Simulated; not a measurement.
## Quasiparticle gap of TeWS (2H monolayer)

Aim: the quasiparticle gap of TeWS (2H monolayer), starting from PBE.

Program: an electronic-structure code. Level of theory: PBE, then G0W0 on it, plane waves, PAW. Results are calculated unless marked as measured.

### 1. Starting point

The cell holds 3 atoms: 1 W, 1 S and 1 Te. Its edges and angles: a = 3.367 Å, b = 3.367 Å, c = 34.000 Å, α = 90.0°, β = 90.0°, γ = 120.0°. Vacuum lies along c.

The start is a generated structure, not a measured one. In the band run's own cell and settings the largest force is 0.12 eV/Å. Spin-orbit coupling is left out unless a step names it. The Coulomb interaction is cut off across the vacuum.

### 2. Relaxing the structure

The structure is relaxed first.

This step: DFT, PBE-D3(BJ), plane waves, PAW; PAW set soft_1.

The input, input.yaml:

```yaml
crystal:
  lattice:
    - [3.3675, 0.0, 0.0]
    - [-1.68375, 2.9163405472, 0.0]
    - [0.0, 0.0, 34.0]
  atoms:
    - { symbol: W, position: [0.3333333333, 0.6666666667, 0.5] }
    - { symbol: S, position: [0.6666666667, 0.3333333333, 0.5497058823] }
    - { symbol: Te, position: [0.6666666667, 0.3333333333, 0.4502941177] }
  periodic: [true, true, false]
kpoints:
  mp_grid: { grid: [9, 9, 1] }
hamiltonian:
  xc: pbe
  dispersion: d3bj
  pseudopotentials: { kind: paw, paw: { folder: soft_1 } }
scf:
  occupations: { method: fermi_dirac, width: 0.02 }
relax:
  f_tol: 0.01
  max_steps: 100
  cell: {}
```

Started as:

```console
$ dft run input.yaml --threads 4 --pin off --max-ram 17510MiB --backend cpu --events-out ev --progress --plain --runs-dir out
```

Numbers of over 12 decimals in the logs are rounded to 6 here.

Log:

```text
Engine: dft, aarch64-unknown-linux-gnu
Pseudopotentials: kind: paw
Pseudopotential: W, paw, valence charge 14, recommended cutoff 420 eV (normal), soft_1/W.paw
Pseudopotential: S, paw, valence charge 6, recommended cutoff 420 eV (normal), soft_1/S.paw
Pseudopotential: Te, paw, valence charge 16, recommended cutoff 420 eV (normal), soft_1/Te.paw
Functional definition: PBE
  parameter kappa = 0.804
  parameter beta = 0.066725
  exchange = pbe_x(kappa = kappa, mu = beta*pi^2/3)
  correlation = pbe_c(beta = beta)
Crystal: 3 atoms, lattice volume = 333.906 Å³
Basis set: ecut = 420 eV, 6581 PW (Γ), exchange–correlation on 48×48×480 points (8 copies of the dense FFT grid, shifted against one another)
Bands: 22, of which v1, the nominal top of the filled ones, is band 18 counted from 1 (17 counted from 0)
Symmetry: 6 space group operations
Space group: P3m1 (ITA 156), of the structure as read, at distance tolerance 6.9e-5 Å
k-points: 12 of 81 (time reversal used)
Non-local potential: W, projectors of the file, l = 0: 3, l = 1: 2, l = 2: 2, l = 3: 1
Non-local potential: S, projectors of the file, l = 0: 2, l = 1: 2, l = 2: 1
Non-local potential: Te, projectors of the file, l = 0: 2, l = 1: 2, l = 2: 2, l = 3: 1
PAW form: soft (Blöchl's): semilocal exchange-correlation on the pseudo side does not see the compensation charge
PAW one-centre angular grid: W, 590 points (default); XC on 64 Gauss nodes
PAW one-centre angular grid: S, 110 points (default); XC on 64 Gauss nodes
PAW one-centre angular grid: Te, 590 points (default); XC on 64 Gauss nodes
Initial density: superposition of atomic densities (neutral atoms: chi_scale 0, normalization atom)
Initial wavefunctions: pseudopotential atomic-orbital guess
Functional: x = pbe(κ = 0.804, μ = 0.219515), c = pbe(β = 0.066725)
SCF iter   1: F=—  HF=-18269.930417 eV  |F-HF|=—  |Δ(HF+E_count)|=         —  Δρ=1.57e-2  dr2=2.06e0  ethr=3.10e-3  ⟨swp⟩=19.9  Hψ=2628  notcnv=0
preconditioner: auto → Resta (q_TF=auto, 1.882 Å⁻¹)  ε∞=2.2  [insulator: Δε(μ)=1.324 eV  Ē_g=7.975 eV  σ=0.020 eV  W_gap=1.00  n_scr=20 (ndim 8)  ℏωp=8.6 eV  f_vac=0.775  D(μ)=0.00/eV (n_scr^D=0)  ε∞_Penn≈2.2  vacuum switching on, ρ_ref=4.6e-3 e/Å³]
SCF iter   2: F=—  HF=-18269.870456 eV  |F-HF|=—  |Δ(HF+E_count)|=   6.00e-2  Δρ=1.04e-2  dr2=3.46e0  ethr=3.10e-3  ⟨swp⟩=5.3  Hψ=744  notcnv=0
SCF iter   3: F=—  HF=-18269.627728 eV  |F-HF|=—  |Δ(HF+E_count)|=   2.43e-1  Δρ=7.37e-3  dr2=6.01e-1  ethr=3.10e-3  ⟨swp⟩=4.6  Hψ=577  notcnv=0
SCF iter   4: F=—  HF=-18269.575499 eV  |F-HF|=—  |Δ(HF+E_count)|=   5.22e-2  Δρ=3.09e-3  dr2=8.53e-2  ethr=1.67e-3  ⟨swp⟩=2.6  Hψ=454  notcnv=0
SCF iter   5: F=—  HF=-18269.569063 eV  |F-HF|=—  |Δ(HF+E_count)|=   6.44e-3  Δρ=1.33e-3  dr2=5.70e-3  ethr=2.37e-4  ⟨swp⟩=4.2  Hψ=556  notcnv=0
SCF iter   6: F=—  HF=-18269.568983 eV  |F-HF|=—  |Δ(HF+E_count)|=   8.03e-5  Δρ=5.03e-4  dr2=5.63e-4  ethr=1.58e-5  ⟨swp⟩=3.4  Hψ=626  notcnv=0
SCF iter   7: F=—  HF=-18269.569056 eV  |F-HF|=—  |Δ(HF+E_count)|=   7.27e-5  Δρ=1.29e-4  dr2=5.87e-5  ethr=1.56e-6  ⟨swp⟩=3.4  Hψ=537  notcnv=0
SCF iter   8: F=—  HF=-18269.569040 eV  |F-HF|=—  |Δ(HF+E_count)|=   1.61e-5  Δρ=3.32e-5  dr2=3.20e-6  ethr=1.63e-7  ⟨swp⟩=3.0  Hψ=483  notcnv=0
SCF iter   9: F=—  HF=-18269.569042 eV  |F-HF|=—  |Δ(HF+E_count)|=   2.19e-6  Δρ=6.42e-6  dr2=1.01e-7  ethr=8.88e-9  ⟨swp⟩=3.4  Hψ=573  notcnv=0
SCF iter  10: F=-18269.569042 eV  HF=-18269.569042 eV  |F-HF|=2.82e-9  |Δ(HF+E_count)|=   4.14e-8  Δρ=1.55e-6  dr2=9.28e-9  ethr=2.78e-10  ⟨swp⟩=7.9  Hψ=1324  notcnv=0
SCF 1 converged in 10 iterations: F = -18269.569042 eV  dr2 = 9.28e-9
  greatest PAW one-centre occupation: 0.999 electrons in one spin orbital (limit 2), on the W atom at site 0 (counted from 0), in its partial waves of l = 0
relax step   1: F+E_penalty+E_count = -18269.56904180 eV  Δ(F+E_penalty+E_count) = +0.000e0 eV  max|allowed force component| = 5.847e0 eV/Å  Δτ_max = 0.0000 Å  P = +0.940 N/m  Ω = 333.906 Å³  fix = [c, alpha, beta]  reactions: c +0.000 N/m  (10 SCF iters, dr2 threshold 1.00e-7 eV, accepted)
[...]
relax step   2: F+E_penalty+E_count = -18270.10119465 eV  Δ(F+E_penalty+E_count) = -5.322e-1 eV  max|allowed force component| = 1.718e0 eV/Å  Δτ_max = 0.1950 Å  P = -2.286 N/m  Ω = 334.198 Å³  energy of the carried Pulay correction = -1.501e-5 eV  fix = [c, alpha, beta]  reactions: c -0.000 N/m  (9 SCF iters, dr2 threshold 3.00e-7 eV, accepted)
[...]
relax step   3: F+E_penalty+E_count = -18270.18569077 eV  Δ(F+E_penalty+E_count) = -8.450e-2 eV  max|allowed force component| = 4.122e-1 eV/Å  Δτ_max = 0.0427 Å  P = -0.928 N/m  Ω = 327.980 Å³  energy of the carried Pulay correction = +3.079e-4 eV  fix = [c, alpha, beta]  reactions: c -0.000 N/m  (9 SCF iters, dr2 threshold 3.00e-7 eV, accepted)
[...]
relax step   4: F+E_penalty+E_count = -18270.19202581 eV  Δ(F+E_penalty+E_count) = -6.335e-3 eV  max|allowed force component| = 1.514e-1 eV/Å  Δτ_max = 0.0277 Å  P = +0.207 N/m  Ω = 326.713 Å³  energy of the carried Pulay correction = +3.743e-4 eV  fix = [c, alpha, beta]  reactions: c +0.000 N/m  (8 SCF iters, dr2 threshold 3.00e-7 eV, accepted)
[...]
relax step   5: F+E_penalty+E_count = -18270.19296315 eV  Δ(F+E_penalty+E_count) = -9.373e-4 eV  max|allowed force component| = 7.465e-3 eV/Å  Δτ_max = 0.0093 Å  P = +0.015 N/m  Ω = 326.365 Å³  energy of the carried Pulay correction = +3.927e-4 eV  fix = [c, alpha, beta]  reactions: c +0.000 N/m  (6 SCF iters, dr2 threshold 3.00e-7 eV, accepted)
[...]
relax step   6: F+E_penalty+E_count = -18270.19257912 eV  Δ(F+E_penalty+E_count) = +3.840e-4 eV  max|allowed force component| = 7.067e-3 eV/Å  Δτ_max = 0.0000 Å  P = +0.014 N/m  Ω = 326.365 Å³  fix = [c, alpha, beta]  reactions: c +0.000 N/m  stress off target by 1.43e-2 N/m on what of the cell is left free  SCF on the basis re-selected at this cell (its energy is not comparable with the rows above)  (7 SCF iters)
basis re-selected at this cell: Δ(F+E_penalty+E_count) = +3.840e-4 eV, ΔP = -0.001 N/m vs the last step (what re-selecting the basis moved, of the pressure what is left beyond the Pulay correction that the steps carried, after the strain that the cell walked since its last selection, with what the two solves' SCF thresholds leave and, on support functions, any second-order correction that the steps lacked; it is no m [...]
SCF converged after 7 iterations
Free energy (F): -18270.192579 eV
Harris-Foulkes:  -18270.192579 eV  (|F-HF|=1.27e-10)
Internal energy: -18270.192579 eV  (E = F + TS)
E sigma→0 (E₀):  -18270.192579 eV
Fermi energy:    -4.358536 eV
--- Per-component energies (eV) ---
  E_band       = -1018.624527
  E_kinetic    = 701.033182
  E_local      = -86758.076618  (includes V_loc(G=0)·N_el)
  E_nonlocal   = 76.084936
  E_hartree    = 42973.903456
  E_xc         = -479.079403
  E_vxc        = -416.132935  (∫ρ·V_xc dr)
  E_paw        = -13858.460800  (= ΣΔE_a)
  E_vpaw       = -569.339631  (= ΣTr[D̂ρ^β])
  E_aug_tail   = 0.000235  (compensation charges beyond the density's cutoff)
  E_ewald      = 39075.454893
  E_disp       = -1.052460  (pairwise vdW)
  E_smearing   = -0.000000  (= −TS)
  E_closure    = 0.000000  (closes the sum)
  Σ components = -18270.192579   (vs F -18270.192579, Δ=0.00e0)
--- Forces (eV/Å), atoms counted from 1 ---
  atom   1  W      0.00000000     0.00000000    -0.00164418
  atom   2  S      0.00000000     0.00000000    -0.00542299
  atom   3  Te    -0.00000000    -0.00000000     0.00706759
  max |Σ_I F_I| component: 4.13e-7 eV/Å
--- 2D stress c σ (N/m, compression-positive) ---
        0.014298      -0.000000      -0.000000
        0.000000       0.014298      -0.000000
       -0.000000      -0.000000       0.000000
  P = ½ c Tr σ = 0.0143 N/m
--- Relaxed structure (5 steps of the walk, 5 accepted, 1 SCFs on fresh bases) ---
  F+E_penalty+E_count = -18270.19257912 eV   max|allowed force component| = 7.067e-3 eV/Å   (the final SCF, on the basis selected at the relaxed cell)
  cell:  # Å, volume = 326.3654 Å³
    - [3.329257, 0.0, 0]
    - [-1.664628, 2.883221, 0]
    - [0, 0, 34.0]
  atoms:
    - { symbol: W, position: [0.333333, 0.666667, 0.504227] }
    - { symbol: S, position: [0.666667, 0.333333, 0.547999] }
    - { symbol: Te, position: [0.666667, 0.333333, 0.447775] }
```

The job ended after 14 s (4 threads of Arm Neoverse V2, shared host; peak memory 0.59 GiB).

Relaxation path:

```
step  energy less that of the first step (eV)  largest force component (eV/Å)  volume (Å³)
   1                                   0.0000                          5.8474       333.91
   2                                  -0.5322                          1.7181       334.20
   3                                  -0.6166                          0.4122       327.98
   4                                  -0.6230                          0.1514       326.71
   5                                  -0.6239                          0.0075       326.37
  6*                                  -0.6235                          0.0071       326.37
```

Relaxation steps marked * repeat the geometry before them on a plane-wave basis chosen anew for their cell, so energy and pressure can jump there.

The run keeps the 6 symmetry operations that it works with, so distortions that break them were not tested.

```
cell as run  before  after  change
      a (Å)   3.367  3.329  -1.1 %
      b (Å)   3.367  3.329  -1.1 %
```

The atoms that moved most (Å, along periodic axes as changes of fractional coordinates times the final cell, across vacuum about the mean position):

```
atom     dx     dy      dz  length
  W1  0.000  0.000   0.144   0.144
 Te3  0.000  0.000  -0.086   0.086
  S2  0.000  0.000  -0.058   0.058
```

The relaxed structure:

```cif
data_structure
_symmetry_space_group_name_H-M 'P 1'
_symmetry_Int_Tables_number 1
_cell_length_a 3.3293
_cell_length_b 3.3293
_cell_length_c 34.0000
_cell_angle_alpha 90.000
_cell_angle_beta 90.000
_cell_angle_gamma 120.000
_cell_volume 326.37
loop_
_atom_site_label
_atom_site_type_symbol
_atom_site_fract_x
_atom_site_fract_y
_atom_site_fract_z
_atom_site_occupancy
W1 W 0.33333 0.66667 0.50423 1
S2 S 0.66667 0.33333 0.54800 1
Te3 Te 0.66667 0.33333 0.44777 1
```

### 3. Bands along the symmetry lines

Levels along a band path and on the mesh show where this functional puts the band edges.

This step: DFT, PBE, plane waves, PAW; PAW set soft_1.

The cell differs from the one that the last finished run ended in (c 34.000 → 30.000 Å).

The input, input.yaml:

```yaml
crystal:
  lattice:
    - [3.3292565399, 0.0, 0.0]
    - [-1.6646282699, 2.8832207392, 0.0]
    - [0.0, 0.0, 30.0]
  atoms:
    - { symbol: W, position: [0.3333333333, 0.6666666667, 0.5071854417] }
    - { symbol: S, position: [0.6666666667, 0.3333333333, 0.5567934964] }
    - { symbol: Te, position: [0.6666666667, 0.3333333333, 0.4432065036] }
  periodic: [true, true, false]
kpoints:
  mp_grid: { grid: [6, 6, 1] }
  band_path:
    path:
      - [0, 0, 0]
      - [0.5, 0, 0]
      - [0.3333333333333, 0.3333333333333, 0]
      - [0, 0, 0]
    npoints: 10
hamiltonian:
  xc: pbe
  pseudopotentials: { kind: paw, paw: { folder: soft_1 } }
scf:
  occupations: { method: fermi_dirac, width: 0.02 }
  n_extra_bands: 5
output:
  eigenvalues: true
  forces: true
  stress: true
  write_density: true
  write_potential: true
  elf: true
  volumetric_format: npy
```

Log:

```text
[...]
Crystal: 3 atoms, lattice volume = 287.969 Å³
Basis set: ecut = 420 eV, 5705 PW (Γ), exchange–correlation on 48×48×432 points (8 copies of the dense FFT grid, shifted against one another)
Bands: 23, of which v1, the nominal top of the filled ones, is band 18 counted from 1 (17 counted from 0)
Symmetry: 6 space group operations
[...]
k-points: 7 of 36 (time reversal used)
[...]
SCF iter   1: F=—  HF=-18269.649668 eV  |F-HF|=—  |Δ(HF+E_count)|=         —  Δρ=1.73e-2  dr2=3.64e0  ethr=3.10e-3  ⟨swp⟩=18.0  Hψ=1534  notcnv=0
[...]
SCF iter  11: F=-18269.138891 eV  HF=-18269.138891 eV  |F-HF|=2.25e-9  |Δ(HF+E_count)|=   6.86e-8  Δρ=1.12e-6  dr2=3.76e-9  ethr=2.78e-10  ⟨swp⟩=29.1  Hψ=1893  notcnv=0
SCF 1 converged in 11 iterations: F = -18269.138891 eV  dr2 = 3.76e-9
[...]
NSCF: frozen V_eff on 31 k-points
SCF converged after 11 iterations
Free energy (F): -18269.138891 eV
[...]
Internal energy: -18269.138891 eV  (E = F + TS)
E sigma→0 (E₀):  -18269.138891 eV
Fermi energy:    -4.373718 eV
[...]
--- Forces (eV/Å), atoms counted from 1 ---
  atom   1  W      0.00000000     0.00000000     0.02041725
  atom   2  S      0.00000000     0.00000000     0.10069786
  atom   3  Te     0.00000000    -0.00000000    -0.12112035
  max |Σ_I F_I| component: 5.23e-6 eV/Å
--- 2D stress c σ (N/m, compression-positive) ---
        1.855882       0.000000       0.000000
        0.000000       1.855882       0.000000
        0.000000       0.000000       0.000000
  P = ½ c Tr σ = 1.8559 N/m
--- Band table (eV; the first three rows and the last of 7) ---
  k-point 0: bands = [... 14 lower, -7.8089, -5.8757, -5.8757, -5.0406, -2.2733 (-2.2733°), -2.2733 (-2.2733°), -1.4348, -1.2297, ... 1 higher]
  k-point 1: bands = [... 14 lower, -7.7311, -6.6027, -6.1315, -5.3094, -2.9610, -2.3175, -2.2893, -1.3417, ... 1 higher]
  k-point 2: bands = [... 14 lower, -8.0011, -7.2186, -6.0939, -5.9095, -3.4129, -2.7989, -1.6510, -0.8981, ... 1 higher]
  k-point 6: bands = [... 14 lower, -8.6826, -8.5128, -7.2454, -5.2910, -3.6183, -2.5828, -1.6385, -0.3217, ... 1 higher]
  ° read free of the cell's end (the report's vacuum.weakly_bound_levels)
```

Wall time 4 s (4 threads); peak memory 0.55 GiB; 15 s of CPU time.

In the SCF lines HF is the Harris–Foulkes energy and dr2 the Hartree energy of the density residual, in eV; the loop may stop once dr2 is under the threshold and the program's other checks hold. Hψ counts applications of the Hamiltonian.

Numbers from this step:

```yaml
filled_bands: 18
gap: 1.347 eV
valence_top_at: Γ
conduction_bottom_at: k = (0.200, 0.200, 0.000)
least_direct_gap: 1.673 eV
cell_height: 30 Å
thickness_between_outer_atoms: 3.408 Å
ionisation_potential_top_face: 5.755 eV
electron_affinity_top_face: 4.408 eV
```

Over mesh and path the gap is 1.347 eV, from k = Γ to k = (0.200, 0.200, 0.000). The least direct gap found is 1.673 eV, at k = (0.333, 0.333, 0.000). On the 6×6×1 mesh alone the same run gives 1.370 eV, so that mesh misses an edge of PBE: 1.370 − 1.347 = +0.023 eV.

The electronic bands at the labelled points (eV, zero at the top of the highest nominally filled band):

```
  point  band 15  band 16  band 17  band 18  band 19  band 20  band 21  band 22
      Γ    -2.77    -0.84    -0.84     0.00     2.77     2.77     3.61     3.81
halfway    -2.78    -1.99    -1.06    -0.72     1.59     2.44     3.01     3.94
      M    -3.18    -2.20    -0.93    -0.65     2.15     2.30     3.26     4.25
halfway    -3.43    -2.65    -2.14    -0.37     1.86     2.63     3.24     3.69
      K    -3.64    -3.47    -2.20    -0.25     1.42     2.46     3.40     4.72
halfway    -3.24    -1.94    -1.69    -0.46     1.37     2.26     2.80     4.00
      Γ    -2.77    -0.84    -0.84     0.00     2.77     2.77     3.61     3.81
```

Electrostatic potential energy in the ca plane at fractional y = 0.333, with atoms of S and Te within 0.2 Å of it. With pseudopotentials it is smooth inside the atoms' cores, unlike the true potential.

Ten even steps from '0' (-39 eV) to '9' (1 eV), each cell a mean:
```
99999999999985212677777645799999999999999999
99999999999861351278886100389999999999999999
99999999999851796068884000179999999999999999
99999999999851584168885000289999999999999999
99999999999873111478887312689999999999999999
99999999999987545777677777899999999999999999
99999999999998888876457889999999999999999999
99999999999998888875457899999999999999999999
99999999999988777876567888999999999999999999
```
Columns run along c (16.0 Å, from fractional 0.27 to 0.80 of the cell; values clipped at the 3rd and 97th percentile), rows up along a (3.3 Å). Atoms in or near the plane, at fractional coordinates: S at (0.56, 0.67), Te at (0.44, 0.67).

ELF in the ca plane at fractional y = 0.333, with atoms of S and Te within 0.2 Å of it. It is the smooth field of the valence electrons, not physical close to the nuclei.

Ten even steps from '0' (0.00) to '9' (0.94), each cell a mean:
```
00000000000002468754456322478888742000000000
00000000000014788631135423685589974200000000
00000000000025788510024323661179985200000000
00000000000025788520024423672289985200000000
00000000000013578643345422587799863100000000
00000000000001246655555322367776421000000000
00000000000000012334442223223321000000000000
00000000000000001123332133112110000000000000
00000000000000124555554222245553210000000000
```
Columns run along c (16.0 Å, from fractional 0.21 to 0.74 of the cell), rows up along a (3.3 Å). Atoms in or near the plane, at fractional coordinates: S at (0.56, 0.67), Te at (0.44, 0.67).

(Part 1 of 2 ends here.)

[Paths, hosts, dates, memory and timing lines, banners, echoed tables and standing remarks are left out of the program output.]

[Logs are printed without paths, hosts, clocks, repeated set-up lines and the standing remarks that a program may print on its own settings, such as how far it seeks lower states.]

[Runs of the session that timed out or met a known fault of the program may be left out.]

[Cells called generated may have been cut or substituted from an entry of the Crystallography Open Database or the Materials Project.]

[Hosts, paths, dates, database ids (printed as entryN), source tags and the programs' standing remarks are cut or masked in the printed files.]
